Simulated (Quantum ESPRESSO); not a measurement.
# ZnH2 (invented, CdI2 type): band edges, effective masses and transport, part 2 of 6

Aim: where do the bands of ZnH2 (invented, CdI2 type) have their extrema, how heavy are electrons and holes, and what Seebeck coefficient follows?

Quantum ESPRESSO 7.5; DFT PBEsol, scalar-relativistic, plane waves, GBRV ultrasoft pseudopotentials.

So far, gap on the ground-state mesh (eV): step 2 (a first look on a coarse mesh) 1.67.

### 3. Relaxing the structure

Band edges move by tens of meV for each per cent of volume, so cell and ions are relaxed before anything is read from the bands.

The input, relax.in:

```
 &control
    calculation='vc-relax',
    prefix='x',
    outdir='./tmp',
    pseudo_dir='./pseudo',
    tprnfor=.true.,
    tstress=.true.,
    forc_conv_thr=2.0d-05,
    etot_conv_thr=1.0d-07,
    nstep=40,
 /
 &system
    ibrav=0,
    nat=3,
    ntyp=2,
    ecutwfc=45.0,
    ecutrho=270.0,
    occupations='fixed',
    nbnd=13,
 /
 &electrons
    conv_thr=1.0d-11,
    mixing_beta=0.7,
    electron_maxstep=100,
 /
 &ions
 /
 &cell
    press_conv_thr=0.1,
 /
ATOMIC_SPECIES
 Zn     65.3800  Zn.upf
 H       1.0080  H.upf
CELL_PARAMETERS angstrom
     3.026417123    0.000000000    0.000000000
    -1.513208562    2.620954111    0.000000000
     0.000000000    0.000000000    5.371060000
ATOMIC_POSITIONS crystal
 Zn     0.000000000   0.000000000   0.000000000
 H      0.333333333   0.666666667   0.230035000
 H      0.666666667   0.333333333   0.769965000
K_POINTS automatic
 9 9 6 0 0 0
```

Started as:

```bash
OMP_NUM_THREADS=1 mpirun -n 4 pw.x -nk 4 -in relax.in > relax.out
```

Log:

```text
[banner, memory and clock lines left out]
Program PWSCF v.7.5

     Message from routine setup:
     using ibrav=0 with symmetry is DISCOURAGED, use correct ibrav instead

     G-vector sticks info

     bravais-lattice index     =            0
     lattice parameter (alat)  =       5.7191  a.u.
     unit-cell volume          =     287.5046 (a.u.)^3
     number of atoms/cell      =            3
     number of atomic types    =            2
     number of electrons       =        22.00
     number of Kohn-Sham states=           13
     kinetic-energy cutoff     =      45.0000  Ry
     charge density cutoff     =     270.0000  Ry
     scf convergence threshold =      1.0E-11
     mixing beta               =       0.7000
     number of iterations used =            8  plain     mixing
     energy convergence thresh.=      1.0E-07
     force convergence thresh. =      2.0E-05
     press convergence thresh. =      1.0E-01
     Exchange-correlation= SLA  PW   PSX  PSC
                           (   1   4  10   8   0   0   0)
     nstep                     =           40

     celldm(1)=   5.719100  celldm(2)=   0.000000  celldm(3)=   0.000000
     celldm(4)=   0.000000  celldm(5)=   0.000000  celldm(6)=   0.000000

     crystal axes: (cart. coord. in units of alat)
               a(1) = (   1.000000   0.000000   0.000000 )
               a(2) = (  -0.500000   0.866025   0.000000 )
               a(3) = (   0.000000   0.000000   1.774726 )

     reciprocal axes: (cart. coord. in units 2 pi/alat)
               b(1) = (  1.000000  0.577350 -0.000000 )
               b(2) = (  0.000000  1.154701  0.000000 )
               b(3) = (  0.000000 -0.000000  0.563467 )

     PseudoPot. # 1 for Zn read from file:
     ./pseudo/Zn.upf
     Pseudo is Ultrasoft, Zval = 20.0
     Using radial grid of  943 points,  6 beta functions with:
                l(1) =   0
                l(2) =   0
                l(3) =   1
                l(4) =   1
                l(5) =   2
                l(6) =   2
     Q(r) pseudized with  8 coefficients,  rinner =    1.100   1.100   1.100
                                                       1.100   1.100

     PseudoPot. # 2 for H  read from file:
     ./pseudo/H.upf
     Pseudo is Ultrasoft, Zval =  1.0
     Using radial grid of  615 points,  2 beta functions with:
                l(1) =   0
                l(2) =   0
     Q(r) pseudized with  8 coefficients,  rinner =    0.700

     atomic species   valence    mass     pseudopotential
     Zn               20.00    65.38000     Zn( 1.00)
     H                 1.00     1.00800     H ( 1.00)

     12 Sym. Ops., with inversion, found

   Cartesian axes

     site n.     atom                  positions (alat units)
         1        Zn     tau(   1) = (   0.0000000   0.0000000   0.0000000  )
         2        H      tau(   2) = (  -0.0000000   0.5773503   0.4082490  )
         3        H      tau(   3) = (   0.5000000   0.2886751   1.3664766  )

     number of k points=    62
                       cart. coord. in units 2pi/alat
        k(    1) = (   0.0000000   0.0000000   0.0000000), wk =   0.0041152
        k(    2) = (   0.0000000   0.0000000   0.0939112), wk =   0.0082305
        k(    3) = (   0.0000000   0.0000000   0.1878225), wk =   0.0082305
        k(    4) = (   0.0000000   0.0000000  -0.2817337), wk =   0.0041152
        k(    5) = (   0.0000000   0.1283001   0.0000000), wk =   0.0246914
        k(    6) = (   0.0000000   0.1283001   0.0939112), wk =   0.0246914
        k(    7) = (   0.0000000   0.1283001   0.1878225), wk =   0.0246914
        k(    8) = (   0.0000000   0.1283001  -0.2817337), wk =   0.0246914
        k(    9) = (   0.0000000   0.2566001   0.0000000), wk =   0.0246914
        k(   10) = (   0.0000000   0.2566001   0.0939112), wk =   0.0246914
        k(   11) = (   0.0000000   0.2566001   0.1878225), wk =   0.0246914
        k(   12) = (   0.0000000   0.2566001  -0.2817337), wk =   0.0246914
        k(   13) = (   0.0000000   0.3849002   0.0000000), wk =   0.0246914
        k(   14) = (   0.0000000   0.3849002   0.0939112), wk =   0.0246914
        k(   15) = (   0.0000000   0.3849002   0.1878225), wk =   0.0246914
        k(   16) = (   0.0000000   0.3849002  -0.2817337), wk =   0.0246914
[...]
Dense  grid:    21443 G-vectors     FFT dimensions: (  30,  30,  54)

     Smooth grid:    11695 G-vectors     FFT dimensions: (  25,  25,  45)

     Initial potential from superposition of free atoms

     starting charge      21.9998, renormalised to      22.0000
     Starting wfcs are   15 randomized atomic wfcs

     per-process dynamical memory:    26.6 Mb

     Self-consistent Calculation

     iteration #  1     ecut=    45.00 Ry     beta= 0.70
     Davidson diagonalization with overlap
     ethr =  1.00E-02,  avg # of iterations =  2.7

     Threshold (ethr) on eigenvalues was too large:
     Diagonalizing with lowered threshold

     Davidson diagonalization with overlap
     ethr =  5.63E-04,  avg # of iterations =  1.2

     total energy              =    -463.38113032 Ry
     estimated scf accuracy    <       0.12318541 Ry

     iteration #  2     ecut=    45.00 Ry     beta= 0.70
     Davidson diagonalization with overlap
     ethr =  5.60E-04,  avg # of iterations =  2.2

     total energy              =    -463.40229834 Ry
     estimated scf accuracy    <       0.09376186 Ry

     iteration #  3     ecut=    45.00 Ry     beta= 0.70
     Davidson diagonalization with overlap
     ethr =  4.26E-04,  avg # of iterations =  2.0

     total energy              =    -463.42422792 Ry
     estimated scf accuracy    <       0.00291799 Ry

     iteration #  4     ecut=    45.00 Ry     beta= 0.70
     Davidson diagonalization with overlap
     ethr =  1.33E-05,  avg # of iterations =  2.6

     total energy              =    -463.42481051 Ry
     estimated scf accuracy    <       0.00008289 Ry

     iteration #  5     ecut=    45.00 Ry     beta= 0.70
     Davidson diagonalization with overlap
     ethr =  3.77E-07,  avg # of iterations =  2.2

     total energy              =    -463.42482137 Ry
     estimated scf accuracy    <       0.00000188 Ry

     iteration #  6     ecut=    45.00 Ry     beta= 0.70
     Davidson diagonalization with overlap
     ethr =  8.54E-09,  avg # of iterations =  2.0

     total energy              =    -463.42482153 Ry
     estimated scf accuracy    <       0.00000005 Ry

     iteration #  7     ecut=    45.00 Ry     beta= 0.70
     Davidson diagonalization with overlap
     ethr =  2.25E-10,  avg # of iterations =  2.1

     total energy              =    -463.42482154 Ry
[...]
Using radial grid of  615 points,  2 beta functions with:
                l(1) =   0
                l(2) =   0
     Q(r) pseudized with  8 coefficients,  rinner =    0.700

     atomic species   valence    mass     pseudopotential
     Zn               20.00    65.38000     Zn( 1.00)
     H                 1.00     1.00800     H ( 1.00)

     12 Sym. Ops., with inversion, found

   Cartesian axes

     site n.     atom                  positions (alat units)
         1        Zn     tau(   1) = (   0.0000000   0.0000000  -0.0000000  )
         2        H      tau(   2) = (  -0.0000000   0.5224857   0.3254410  )
         3        H      tau(   3) = (   0.4524859   0.2612429   1.0828919  )

     number of k points=    62
                       cart. coord. in units 2pi/alat
[...]
k(   55) = (   0.0000000   0.5670897  -0.1183432), wk =   0.0246914
        k(   56) = (   0.0000000   0.5670897  -0.2366865), wk =   0.0246914
        k(   57) = (  -0.1227785   0.3544311  -0.1183432), wk =   0.0493827
        k(   58) = (  -0.1227785   0.3544311  -0.2366865), wk =   0.0493827
        k(   59) = (  -0.1227785   0.4962035  -0.1183432), wk =   0.0493827
        k(   60) = (  -0.1227785   0.4962035  -0.2366865), wk =   0.0493827
        k(   61) = (  -0.2455571   0.5670897  -0.1183432), wk =   0.0493827
        k(   62) = (  -0.2455571   0.5670897  -0.2366865), wk =   0.0493827

     Dense  grid:    14053 G-vectors     FFT dimensions: (  27,  27,  45)

     Smooth grid:     7571 G-vectors     FFT dimensions: (  24,  24,  36)

     Initial potential from superposition of free atoms

     starting charge      21.9998, renormalised to      22.0000
     Starting wfcs are   15 randomized atomic wfcs

     per-process dynamical memory:    44.5 Mb

     Self-consistent Calculation

[...]
total energy              =    -463.48155342 Ry
[...]
iteration #  4     ecut=    45.00 Ry     beta= 0.70
     Davidson diagonalization with overlap
     ethr =  1.08E-05,  avg # of iterations =  2.2

     total energy              =    -463.48187510 Ry
     estimated scf accuracy    <       0.00004310 Ry

     iteration #  5     ecut=    45.00 Ry     beta= 0.70
     Davidson diagonalization with overlap
     ethr =  1.96E-07,  avg # of iterations =  2.1

     total energy              =    -463.48188939 Ry
     estimated scf accuracy    <       0.00000219 Ry

     iteration #  6     ecut=    45.00 Ry     beta= 0.70
     Davidson diagonalization with overlap
     ethr =  9.97E-09,  avg # of iterations =  2.0

     total energy              =    -463.48188968 Ry
     estimated scf accuracy    <          7.8E-09 Ry

     iteration #  7     ecut=    45.00 Ry     beta= 0.70
     Davidson diagonalization with overlap
     ethr =  3.53E-11,  avg # of iterations =  2.5

     total energy              =    -463.48188968 Ry
     estimated scf accuracy    <          2.4E-09 Ry

     iteration #  8     ecut=    45.00 Ry     beta= 0.70
     Davidson diagonalization with overlap
     ethr =  1.08E-11,  avg # of iterations =  2.0

     total energy              =    -463.48188969 Ry
     estimated scf accuracy    <          4.4E-10 Ry

     iteration #  9     ecut=    45.00 Ry     beta= 0.70
     Davidson diagonalization with overlap
     ethr =  2.01E-12,  avg # of iterations =  2.0

     total energy              =    -463.48188969 Ry
     estimated scf accuracy    <          1.6E-12 Ry

     iteration # 10     ecut=    45.00 Ry     beta= 0.70
     Davidson diagonalization with overlap
     ethr =  1.00E-13,  avg # of iterations =  2.0

     total energy              =    -463.48188969 Ry
     estimated scf accuracy    <          2.4E-12 Ry

     iteration # 11     ecut=    45.00 Ry     beta= 0.70
     Davidson diagonalization with overlap
     ethr =  1.00E-13,  avg # of iterations =  1.0

     End of self-consistent calculation

[...]
k =-0.0000-0.0000-0.3550 (   978 PWs)   bands (ev):

[...]
k = 0.1228 0.6380 0.1183 (   940 PWs)   bands (ev):

[...]
k = 0.1228 0.6380 0.2367 (   942 PWs)   bands (ev):

[...]
k = 0.2456 0.4253 0.1183 (   944 PWs)   bands (ev):

[...]
k = 0.2456 0.4253 0.2367 (   952 PWs)   bands (ev):

[...]
k = 0.2456 0.5671 0.1183 (   952 PWs)   bands (ev):

[...]
k = 0.2456 0.5671 0.2367 (   948 PWs)   bands (ev):

[...]
k = 0.3683 0.6380 0.1183 (   963 PWs)   bands (ev):

[...]
k = 0.3683 0.6380 0.2367 (   948 PWs)   bands (ev):

[...]
k = 0.0000 0.1418-0.1183 (   966 PWs)   bands (ev):

[...]
k = 0.0000 0.1418-0.2367 (   971 PWs)   bands (ev):

[...]
k = 0.0000 0.2835-0.1183 (   967 PWs)   bands (ev):

[...]
k = 0.0000 0.2835-0.2367 (   955 PWs)   bands (ev):

[...]
k = 0.0000 0.4253-0.1183 (   955 PWs)   bands (ev):

[...]
k = 0.0000 0.4253-0.2367 (   947 PWs)   bands (ev):

[...]
k = 0.0000 0.5671-0.1183 (   948 PWs)   bands (ev):

  -119.3537 -73.6904 -73.6826 -73.6758  -2.0222  -1.1378  -0.5012  -0.4498
    -0.1507   0.8019   4.9314   8.9757  11.3123

          k = 0.0000 0.5671-0.2367 (   940 PWs)   bands (ev):

  -119.3537 -73.6905 -73.6825 -73.6757  -2.0297  -1.1626  -0.5040  -0.4218
    -0.1506   1.0199   4.9902   8.2139  10.3285

          k =-0.1228 0.3544-0.1183 (   956 PWs)   bands (ev):

  -119.3543 -73.6833 -73.6830 -73.6748  -2.2167  -1.4025  -0.8576  -0.5749
    -0.4548  -0.2664   4.5709  11.4439  12.6938

          k =-0.1228 0.3544-0.2367 (   953 PWs)   bands (ev):

  -119.3543 -73.6833 -73.6830 -73.6748  -2.0537  -1.4452  -0.8727  -0.5289
    -0.4238  -0.2038   3.7146  11.6793  13.2686

          k =-0.1228 0.4962-0.1183 (   952 PWs)   bands (ev):

  -119.3538 -73.6883 -73.6827 -73.6767  -1.8706  -1.1218  -0.7588  -0.5218
    -0.4015   0.6092   5.4540   9.0717  11.9958

          k =-0.1228 0.4962-0.2367 (   947 PWs)   bands (ev):

  -119.3538 -73.6883 -73.6827 -73.6767  -1.8718  -1.1391  -0.7389  -0.5149
    -0.3624   0.7935   5.0560   8.7819  11.4665

          k =-0.2456 0.5671-0.1183 (   952 PWs)   bands (ev):

  -119.3535 -73.6881 -73.6824 -73.6808  -1.6617  -1.1212  -0.9198  -0.6009
    -0.4285   2.3564   5.2292   8.6938  11.1590

          k =-0.2456 0.5671-0.2367 (   948 PWs)   bands (ev):

  -119.3535 -73.6880 -73.6824 -73.6807  -1.6737  -1.1110  -0.9300  -0.6017
    -0.4028   2.5603   5.2457   8.6973  10.3725

     highest occupied, lowest unoccupied level (ev):     5.8026    7.5273

!    total energy              =    -463.48188969 Ry
     estimated scf accuracy    <          1.3E-14 Ry

     The total energy is the sum of the following terms:
     one-electron contribution =    -474.56569167 Ry
     hartree contribution      =     240.54691463 Ry
     xc contribution           =     -43.09780981 Ry
     ewald contribution        =    -186.36530283 Ry

     convergence has been achieved in  11 iterations

     Forces acting on atoms (cartesian axes, Ry/au):

     atom    1 type  1   force =    -0.00000000    0.00000000    0.00000000
     atom    2 type  2   force =     0.00000000    0.00000000    0.00002057
     atom    3 type  2   force =    -0.00000000   -0.00000000   -0.00002057

     Total force =     0.000029     Total SCF correction =     0.000000

     Computing stress (Cartesian axis) and pressure

          total   stress  (Ry/bohr**3)                   (kbar)     P=       -3.56
  -0.00002523  -0.00000000   0.00000000           -3.71       -0.00        0.00
  -0.00000000  -0.00002523   0.00000000           -0.00       -3.71        0.00
   0.00000000   0.00000000  -0.00002218            0.00        0.00       -3.26

     XML data file, charge density, pseudopotentials, collected wavefunctions
```

Elapsed: 89 s, on 4 MPI ranks of Intel Xeon Platinum 8375C at 2.90GHz (Ice Lake), shared host; peak memory 0.08 GiB.

The steps of the relaxation (22 of 25):

| step | energy less that of the first step (eV) | largest force (eV/Å) | volume (Å³) |
| --- | --- | --- | --- |
| 1 | 0.0000 | 1.1946 | 42.60 |
| 2 | -0.2686 | 1.0458 | 39.86 |
| 3 | -0.5865 | 0.7450 | 35.98 |
| 4 | -0.7796 | 0.0475 | 30.60 |
| 6 | -0.7857 | 0.0912 | 31.13 |
| 7 | -0.7877 | 0.0652 | 31.11 |
| 8 | -0.7897 | 0.0233 | 31.03 |
| 9 | -0.7907 | 0.0325 | 30.89 |
| 10 | -0.7907 | 0.0369 | 30.86 |
| 11 | -0.7908 | 0.0403 | 30.82 |
| 12 | -0.7910 | 0.0437 | 30.77 |
| 14 | -0.7917 | 0.0520 | 30.54 |
| 15 | -0.7923 | 0.0581 | 30.34 |
| 16 | -0.7931 | 0.0658 | 30.04 |
| 17 | -0.7944 | 0.0763 | 29.58 |
| 18 | -0.7959 | 0.0907 | 28.88 |
| 19 | -0.7969 | 0.1055 | 27.82 |
| 20 | -0.7976 | 0.0875 | 28.03 |
| 22 | -0.7993 | 0.0033 | 27.85 |
| 23 | -0.7994 | 0.0012 | 27.68 |
| 24 | -0.7994 | 0.0001 | 27.69 |
| 25 | -0.7765 | 0.0005 | 27.69 |

| cell as run | before | after | change |
| --- | --- | --- | --- |
| a (Å) | 3.026 | 2.739 | -9.5 % |
| b (Å) | 3.026 | 2.739 | -9.5 % |
| c (Å) | 5.371 | 4.262 | -20.6 % |
| volume (Å³/atom) | 14.20 | 9.23 | -35.0 % |

Final coordinates:

```cif
data_structure
_symmetry_space_group_name_H-M 'P 1'
_symmetry_Int_Tables_number 1
_cell_length_a 2.7388
_cell_length_b 2.7388
_cell_length_c 4.2622
_cell_angle_alpha 90.000
_cell_angle_beta 90.000
_cell_angle_gamma 120.000
_cell_volume 27.69
loop_
_atom_site_label
_atom_site_type_symbol
_atom_site_fract_x
_atom_site_fract_y
_atom_site_fract_z
_atom_site_occupancy
Zn1 Zn 0.00000 0.00000 0.00000 1
H2 H 0.33333 0.66667 0.23108 1
H3 H 0.66667 0.33333 0.76892 1
```

Numbers from this step:

```yaml
free_energy: -6305.9924 eV
energy_per_atom: -2101.9975 eV
volume_per_atom: 9.229 Å³
pressure: -0.3560 GPa
gap_on_the_ground_state_mesh: 1.725 eV
```

The relaxation ends with a largest force of 5.3e-4 eV/Å.

[end of part 2 of 6]

[Launcher and loader lines and one remark on files are left out of these logs.]

[Logs are printed without paths, hosts, clocks, repeated set-up lines and the standing remarks that a program may print on its own settings, such as how far it seeks lower states.]

[Hosts, paths, dates, database ids (printed as entryN), source tags and the programs' standing remarks are cut or masked in the printed files.]
